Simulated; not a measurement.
**BP/GaN: band offsets and transmission through a thin layer**

Is the second crystal in BP/GaN a barrier for electrons, for holes, or both? The lead is BP zinc blende(111) and the layer set into it GaN zinc blende(111), on a common net of side 3.217 Å (+0.0 % and +0.0 % against typed lattice constants near PBE's). Layer spacings come from each crystal relaxed along the normal on that net, and the joins take bond lengths estimated from both crystals. The first steps treat the bulk crystals alone. r2SCAN has lattice constants of its own, so the true strain differs.

Program: an electronic-structure code. Level of theory: r2SCAN DFT, plane waves, PAW files, in the first sound run; inputs show where later runs differ. Results are calculated unless marked as measured.

Report form: the programs' logs are mostly left out.

### Step 1. Starting point

Symmetry: F-43m, No. 216, cubic system. Conventional cell: a = 4.550 Å, b = 4.550 Å, c = 4.550 Å, α = 90.00°, β = 90.00°, γ = 90.00°. B has 4 P at 1.97 Å nearest. Nearest to P lie 4 B at 1.97 Å. Farther neighbours are not listed.

Coordinates:

```cif
data_structure
_symmetry_space_group_name_H-M 'P 1'
_symmetry_Int_Tables_number 1
_cell_length_a 3.2170
_cell_length_b 3.2170
_cell_length_c 7.8814
_cell_angle_alpha 90.000
_cell_angle_beta 90.000
_cell_angle_gamma 120.000
_cell_volume 70.64
loop_
_atom_site_label
_atom_site_type_symbol
_atom_site_fract_x
_atom_site_fract_y
_atom_site_fract_z
_atom_site_occupancy
B1 B 0.00000 0.00000 0.00000 1
P2 P 0.00000 0.00000 0.25000 1
B3 B 0.33333 0.66667 0.33333 1
P4 P 0.33333 0.66667 0.58333 1
B5 B 0.66667 0.33333 0.66667 1
P6 P 0.66667 0.33333 0.91667 1
```

### Step 2. Relaxing along the normal, crystal BP zinc blende(111)

The crystal is held to the common net and relaxed along the normal.

input.yaml reads:

```yaml
crystal:
  lattice:
    - [3.217, 0.0, 0.0]
    - [-1.6085, 2.786003724, 0.0]
    - [0.0, 0.0, 7.8814070448]
  atoms:
    - { symbol: B, position: [0.0, 0.0, 0.0] }
    - { symbol: P, position: [0.0, 0.0, 0.25] }
    - { symbol: B, position: [0.3333333333, 0.6666666667, 0.3333333333] }
    - { symbol: P, position: [0.3333333333, 0.6666666667, 0.5833333333] }
    - { symbol: B, position: [0.6666666667, 0.3333333333, 0.6666666667] }
    - { symbol: P, position: [0.6666666667, 0.3333333333, 0.9166666667] }
kpoints:
  mp_grid: { grid: [8, 8, 4] }
scf:
  occupations: { method: fixed }
  max_iter: 120
hamiltonian:
  xc: r2scan
output: {}
relax:
  f_tol: 0.01
  max_steps: 40
  cell: { fix: [a, b, angles] }
```

Launch:

```
dft run input.yaml --threads 4 --pin off --max-ram 10240MiB --backend cpu --events-out ev --progress --plain --runs-dir out
```

Elapsed: 9 s, on 4 threads of Arm Neoverse V2, shared host; peak memory 0.46 GiB.

The steps of the relaxation:

```
step  energy less that of the first step (eV)  largest force component (eV/Å)  pressure (GPa)  volume (Å³)
   1                                   0.0000                          0.0001           -1.45        70.64
   2                                  -0.0011                          0.0383           -0.89        70.40
   3                                  -0.0012                          0.0196           -0.88        70.39
   4                                  -0.0013                          0.0024           -0.86        70.39
  5*                                  -0.0012                          0.0024           -0.86        70.39
```

Relaxation steps marked * repeat the geometry before them on a plane-wave basis chosen anew for their cell, so energy and pressure can jump there.

The run keeps the 18 symmetry operations that it works with, so distortions that break them were not tested.

```
     cell as run  before  after  change
           a (Å)   3.217  3.217  +0.0 %
           b (Å)   3.217  3.217  +0.0 %
           c (Å)   7.881  7.853  -0.4 %
volume (Å³/atom)   11.77  11.73  -0.4 %
```

Final coordinates:

```cif
data_structure
_symmetry_space_group_name_H-M 'P 1'
_symmetry_Int_Tables_number 1
_cell_length_a 3.2170
_cell_length_b 3.2170
_cell_length_c 7.8533
_cell_angle_alpha 90.000
_cell_angle_beta 90.000
_cell_angle_gamma 120.000
_cell_volume 70.39
loop_
_atom_site_label
_atom_site_type_symbol
_atom_site_fract_x
_atom_site_fract_y
_atom_site_fract_z
_atom_site_occupancy
B1 B 0.00000 0.00000 0.99990 1
P2 P 0.00000 0.00000 0.25010 1
B3 B 0.33333 0.66667 0.33323 1
P4 P 0.33333 0.66667 0.58343 1
B5 B 0.66667 0.33333 0.66657 1
P6 P 0.66667 0.33333 0.91677 1
```

This step gave:

| Item | Value |
| --- | --- |
| free energy | -2750.0575 eV |
| Fermi energy | 9.197 eV |
| pressure | -0.8625 GPa |

The relaxation ends with a largest force component of 0.0024 eV/Å.

### Step 3. The bulk crystal and its band edges, crystal BP zinc blende(111)

The band edges of this cell are searched, off the mesh as well.

input.yaml reads:

```yaml
crystal:
  lattice:
    - [3.217, 0.0, 0.0]
    - [-1.6085, 2.786003724, 0.0]
    - [0.0, 0.0, 7.8532915489]
  atoms:
    - { symbol: B, position: [0.0, 0.0, -9.85424e-05] }
    - { symbol: P, position: [0.0, 0.0, 0.2500985424] }
    - { symbol: B, position: [0.3333333333, 0.6666666667, 0.3332347909] }
    - { symbol: P, position: [0.3333333333, 0.6666666667, 0.5834318757] }
    - { symbol: B, position: [0.6666666667, 0.3333333333, 0.6665681243] }
    - { symbol: P, position: [0.6666666667, 0.3333333333, 0.9167652091] }
kpoints:
  mp_grid: { grid: [12, 12, 4] }
  band_path: { path: [VBM, CBM], npoints: 24 }
scf:
  occupations: { method: fixed }
  max_iter: 120
hamiltonian:
  xc: r2scan
output:
  eigenvalues: true
checkpoint:
  write: BP.run
  compress: false
  write_wavefunctions: false
```

Elapsed: 13 s, on 4 threads; peak memory 0.47 GiB.

Numbers from this step:

```yaml
free_energy: -2750.0606 eV
gap_on_the_k_mesh: 1.449 eV
gap_on_path: 1.397 eV, by band count; negative where bands overlap
edge_places_on_path: 0, 0.9439 1/A along the path
```

The electronic bands at the labelled points (eV, zero at the Fermi level (highest filled level under fixed occupations); v1 is the highest filled band, c1 the lowest empty one):

```
  point     v4     v3     v2     v1    c1    c2    c3    c4
    VBM  -1.60  -0.03  -0.03   0.00  3.55  3.55  3.61  4.13
halfway  -3.11  -2.07  -1.20  -0.79  2.83  4.14  4.18  4.71
    CBM  -4.16  -3.14  -2.17  -2.14  1.40  2.44  3.02  4.17
```

The searched edges give 1.40 eV, under the 1.45 eV of the mesh, which misses an edge.

### Step 4. Relaxing along the normal, crystal GaN zinc blende(111)

System of this step: GaN. It takes space group F-43m (No. 216, cubic). Conventional cell: a = 4.550 Å, b = 4.550 Å, c = 4.550 Å, α = 90.00°, β = 90.00°, γ = 90.00°. Ga has 4 N at 1.97 Å nearest. Nearest to N lie 4 Ga at 1.97 Å. Farther neighbours and most contacts between anions are not listed.

input.yaml reads:

```yaml
crystal:
  lattice:
    - [3.217, 0.0, 0.0]
    - [-1.6085, 2.786003724, 0.0]
    - [0.0, 0.0, 7.8814070448]
  atoms:
    - { symbol: Ga, position: [0.0, 0.0, 0.0] }
    - { symbol: "N", position: [0.0, 0.0, 0.25] }
    - { symbol: Ga, position: [0.3333333333, 0.6666666667, 0.3333333333] }
    - { symbol: "N", position: [0.3333333333, 0.6666666667, 0.5833333333] }
    - { symbol: Ga, position: [0.6666666667, 0.3333333333, 0.6666666667] }
    - { symbol: "N", position: [0.6666666667, 0.3333333333, 0.9166666667] }
kpoints:
  mp_grid: { grid: [8, 8, 4] }
scf:
  occupations: { method: fixed }
  max_iter: 120
hamiltonian:
  xc: r2scan
output: {}
relax:
  f_tol: 0.01
  max_steps: 40
  cell: { fix: [a, b, angles] }
```

Wall time 18 s (4 threads); peak memory 0.5 GiB.

The steps of the relaxation:

```
step  energy less that of the first step (eV)  largest force component (eV/Å)  pressure (GPa)  volume (Å³)
   1                                   0.0000                          0.0012           -6.28        70.64
   2                                  -0.0228                          0.0429           -3.84        69.65
   3                                  -0.0236                          0.0278           -3.40        69.48
   4                                  -0.0237                          0.0001           -3.39        69.48
  5*                                  -0.0230                          0.0000           -3.39        69.48
```

Relaxation steps marked * repeat the geometry before them on a plane-wave basis chosen anew for their cell, so energy and pressure can jump there.

Forces are held to the 18 operations that the run works with; a distortion that breaks them can't arise in this run.

```
     cell as run  before  after  change
           a (Å)   3.217  3.217  +0.0 %
           b (Å)   3.217  3.217  +0.0 %
           c (Å)   7.881  7.753  -1.6 %
volume (Å³/atom)   11.77  11.58  -1.6 %
```

Final coordinates:

```xyz
6
Lattice="3.2170 0.0000 0.0000 -1.6085 2.7860 0.0000 0.0000 0.0000 7.7527" Properties=species:S:1:pos:R:3 pbc="T T T"
Ga    0.0000    0.0000   -0.0059
N     0.0000    0.0000    1.9441
Ga    0.0000    1.8573    2.5783
N     0.0000    1.8573    4.5283
Ga    1.6085    0.9287    5.1626
N     1.6085    0.9287    7.1126
```

This step gave:

| Quantity | Value |
| --- | --- |
| free energy | -12529.0935 eV |
| Fermi energy | 9.262 eV |
| pressure | -3.391 GPa |

The relaxation ends with a largest force component of 4.6e-5 eV/Å.

### Step 5. The bulk crystal and its band edges, crystal GaN zinc blende(111)

The band edges of the next crystal.

input.yaml reads:

```yaml
crystal:
  lattice:
    - [3.217, 0.0, 0.0]
    - [-1.6085, 2.786003724, 0.0]
    - [0.0, 0.0, 7.7527196568]
  atoms:
    - { symbol: Ga, position: [0.0, 0.0, -0.0007603701] }
    - { symbol: "N", position: [0.0, 0.0, 0.2507603701] }
    - { symbol: Ga, position: [0.3333333333, 0.6666666667, 0.3325729633] }
    - { symbol: "N", position: [0.3333333333, 0.6666666667, 0.5840937034] }
    - { symbol: Ga, position: [0.6666666667, 0.3333333333, 0.6659062966] }
    - { symbol: "N", position: [0.6666666667, 0.3333333333, 0.9174270367] }
kpoints:
  mp_grid: { grid: [12, 12, 4] }
  band_path: { path: [VBM, CBM], npoints: 24 }
scf:
  occupations: { method: fixed }
  max_iter: 120
hamiltonian:
  xc: r2scan
output:
  eigenvalues: true
checkpoint:
  write: GaN.run
  compress: false
  write_wavefunctions: false
```

Wall time 17 s (4 threads); peak memory 0.53 GiB.

Numbers from this step:

- free energy: -12529.0941 eV
- gap on the k-mesh: 1.974 eV
- gap on path: 1.974 eV, by band count; negative where bands overlap
- edge places on path: 0, 0 1/A along the path

Levels at VBM (eV): -5.40, -5.40, -0.89, -0.89, -0.89, -0.89, -0.10, -0.10, 0.00, 1.97, 4.72, 4.72.

The searched edges give 1.97 eV, as on the mesh.

### Step 6. Transmission through the layer, stack BP 14 / GaN 4, barrier thickness 5.55 Å

This step: r2SCAN DFT, plane waves, PAW files; ballistic transmission by layer matching, the first crystal as both leads.

System of this step: BP (14) / GaN (4). The cell holds 18 atoms: 7 P, 7 B, 2 N and 2 Ga. Its edges and angles: a = 3.217 Å, b = 3.217 Å, c = 23.493 Å, α = 90.0°, β = 90.0°, γ = 120.0°. Regions: 0: BP, 14 atoms (7 P and 7 B); 1: GaN, 4 atoms (2 N and 2 Ga). The structure's axis is c.

The layer is set into the first crystal, whose middle serves as both leads. T(E) is solved over a window about the lead's gap, at the wavevectors (0, 0) and (0, 0.4141).

input.yaml reads:

```yaml
crystal:
  lattice:
    - [3.217, 0.0, 0.0]
    - [-1.6085, 2.786003724, 0.0]
    - [0.0, 0.0, 23.4928267186]
  atoms:
    - { symbol: P, position: [0.0, 0.0, 0.0] }
    - { symbol: B, position: [0.3333333333, 0.6666666667, 0.0277911724] }
    - { symbol: P, position: [0.3333333333, 0.6666666667, 0.1114282194] }
    - { symbol: B, position: [0.6666666667, 0.3333333333, 0.1392193918] }
    - { symbol: P, position: [0.6666666667, 0.3333333333, 0.2228564388] }
    - { symbol: B, position: [0.0, 0.0, 0.2506476112] }
    - { symbol: P, position: [0.0, 0.0, 0.3342846582] }
    - { symbol: B, position: [0.3333333333, 0.6666666667, 0.3620758306] }
    - { symbol: P, position: [0.3333333333, 0.6666666667, 0.4457128775] }
    - { symbol: B, position: [0.6666666667, 0.3333333333, 0.47350405] }
    - { symbol: P, position: [0.6666666667, 0.3333333333, 0.5571410969] }
    - { symbol: B, position: [0.0, 0.0, 0.5849322694] }
    - { symbol: P, position: [0.0, 0.0, 0.6685693163] }
    - { symbol: B, position: [0.3333333333, 0.6666666667, 0.6963604887] }
    - { symbol: "N", position: [0.3333333333, 0.6666666667, 0.7639309109] }
    - { symbol: Ga, position: [0.6666666667, 0.3333333333, 0.7909293691] }
    - { symbol: "N", position: [0.6666666667, 0.3333333333, 0.873932143] }
    - { symbol: Ga, position: [0.0, 0.0, 0.9009306012] }
kpoints:
  mp_grid: { grid: [12, 12, 1] }
scf:
  occupations: { method: fixed }
  max_iter: 120
hamiltonian:
  xc: r2scan
output:
  eigenvalues: true
  transmission:
    leads: [[6, 8]]
    kpoints: [[0.0, 0.0], [0.0, 0.4141]]
    e_range: [-1.5, 3.4]
    de: 0.06
  write_potential: true
  write_density: true
  volumetric_format: npy
```

The job ended after 21 s (4 threads; peak memory 1.1 GiB).

This step gave:

```
free energy                                     : -14769.3212 eV
Fermi energy                                    : 9.696 eV
gap on the k-mesh                               : 1.471 eV
potential step in the lower lead                : 52.6 meV
slowest decay in the lead, at its filling level : 0.147 Å⁻¹
```

One spin. The transmission, mean over the listed wavevectors by energy, zero at the highest filled level on the SCF mesh:

energy (eV), transmission, mean over the listed wavevectors and a bar:
```
    -1.50      0.245 ##################
    -1.38      0.242 #################
    -1.26      0.237 #################
    -1.08      0.225 ################
    -0.96      0.213 ###############
    -0.84      0.197 ##############
    -0.72      0.175 #############
    -0.60      0.149 ###########
    -0.42      0.101 #######
    -0.30      0.067 #####
    -0.18      0.032 ##
    -0.06      0.000 
     0.00      0.000 
     0.06      0.000 
     0.18      0.000 
     0.36      0.000 
     0.48      0.000 
     0.60      0.000 
     0.72      0.000 
     0.84      0.000 
     1.02      0.000 
     1.14      0.000 
     1.26      0.000 
     1.38      0.079 ######
     1.50      0.131 #########
     1.68      0.183 #############
     1.80      0.117 ########
     1.92      0.086 ######
     2.04      0.120 #########
     2.16      0.382 ###########################
     2.22      0.418 ##############################
     2.28      0.257 ##################
     2.40      0.332 ########################
     2.46      0.330 ########################
     2.58      0.325 #######################
     2.70      0.320 #######################
     2.82      0.315 #######################
     2.94      0.308 ######################
     3.12      0.289 #####################
     3.24      0.267 ###################
     3.36      0.237 #################
```

Lower lead, k parallel (0, 0); values up to 1.5 1/Å, a degenerate pair printed once or twice; energies at which all values exceed this have no row. Table of Im kz of the slowest decaying states by energy, zero at the highest filled level on the SCF mesh:

```
energy (eV)  decay 1 (Å⁻¹)  decay 2 (Å⁻¹)  decay 3 (Å⁻¹)  decay 4 (Å⁻¹)
    -1.5000           1.19              -              -              -
    -1.2600           1.18              -              -              -
    -1.0200           1.16              -              -              -
    -0.7800           1.15              -              -              -
    -0.4800           1.12              -              -              -
    -0.2400           1.11              -              -              -
     0.0000         0.0470          0.126           1.09              -
     0.2400         0.0974          0.214           1.07              -
     0.4800          0.126          0.262           1.05           1.47
     0.7200          0.147          0.293           1.03           1.44
     1.0200          0.166          0.316          0.998           1.40
     1.2600          0.177          0.326          0.975           1.37
     1.5000          0.184          0.329          0.950           1.33
     1.7400          0.189          0.327          0.924           1.30
     1.9800          0.192          0.320          0.897           1.26
     2.2200          0.191          0.307          0.868           1.22
     2.5200          0.184          0.283          0.830           1.16
     2.7600          0.174          0.255          0.797           1.11
     3.0000          0.157          0.216          0.762           1.06
     3.2400          0.127          0.159          0.723          0.859
```

Lower lead, k parallel (0, 0.4141); values up to 1.5 1/Å, a degenerate pair printed once or twice; energies at which all values exceed this have no row. Im kz of the slowest decaying states against energy, zero at the highest filled level on the SCF mesh:

```
energy (eV)  decay 1 (Å⁻¹)  decay 2 (Å⁻¹)  decay 3 (Å⁻¹)  decay 4 (Å⁻¹)
    -1.5000          0.134          0.211          0.293          0.942
    -1.2600          0.171          0.263          0.292          0.906
    -1.0200          0.198          0.288          0.300          0.869
    -0.7800          0.219          0.283          0.328          0.831
    -0.4800          0.240          0.273          0.355          0.780
    -0.2400          0.252          0.263          0.371          0.736
     0.0000          0.251          0.262          0.383          0.690
     0.2400          0.235          0.270          0.392          0.641
     0.4800          0.216          0.275          0.398          0.588
     0.7200          0.191          0.279          0.402          0.531
     1.0200          0.144          0.281          0.404          0.450
     1.2600         0.0706          0.280          0.374          0.403
     1.5000          0.278          0.284          0.400              -
     1.7400          0.187          0.274          0.395              -
     1.9800          0.132          0.268          0.389              -
     2.2200         0.0544          0.260          0.380              -
     2.5200          0.247          0.368              -              -
     2.7600          0.234          0.355              -              -
     3.0000          0.218          0.340              -              -
     3.2400          0.198          0.324              -              -
```

At the listed wavevectors the lead's channels close after -0.12 eV and open again at +1.38 eV (grid energies). At +1.58 eV, 0.2 eV over the upper of these grid energies, the mean transmission is 0.17, and at -0.32 eV it is 0.073. In the worse lead the potential repeats within 53 meV, which the program flags as too much for a lead, so a field runs through the lead, as a polar stacking gives, or the lead is short.

[end of part 1 of 3]

[Logs are printed without paths, hosts, clocks, repeated set-up lines and the standing remarks that a program may print on its own settings, such as how far it seeks lower states.]

[Hosts, paths, dates, database ids (printed as entryN), source tags and the programs' standing remarks are cut or masked in the printed files.]
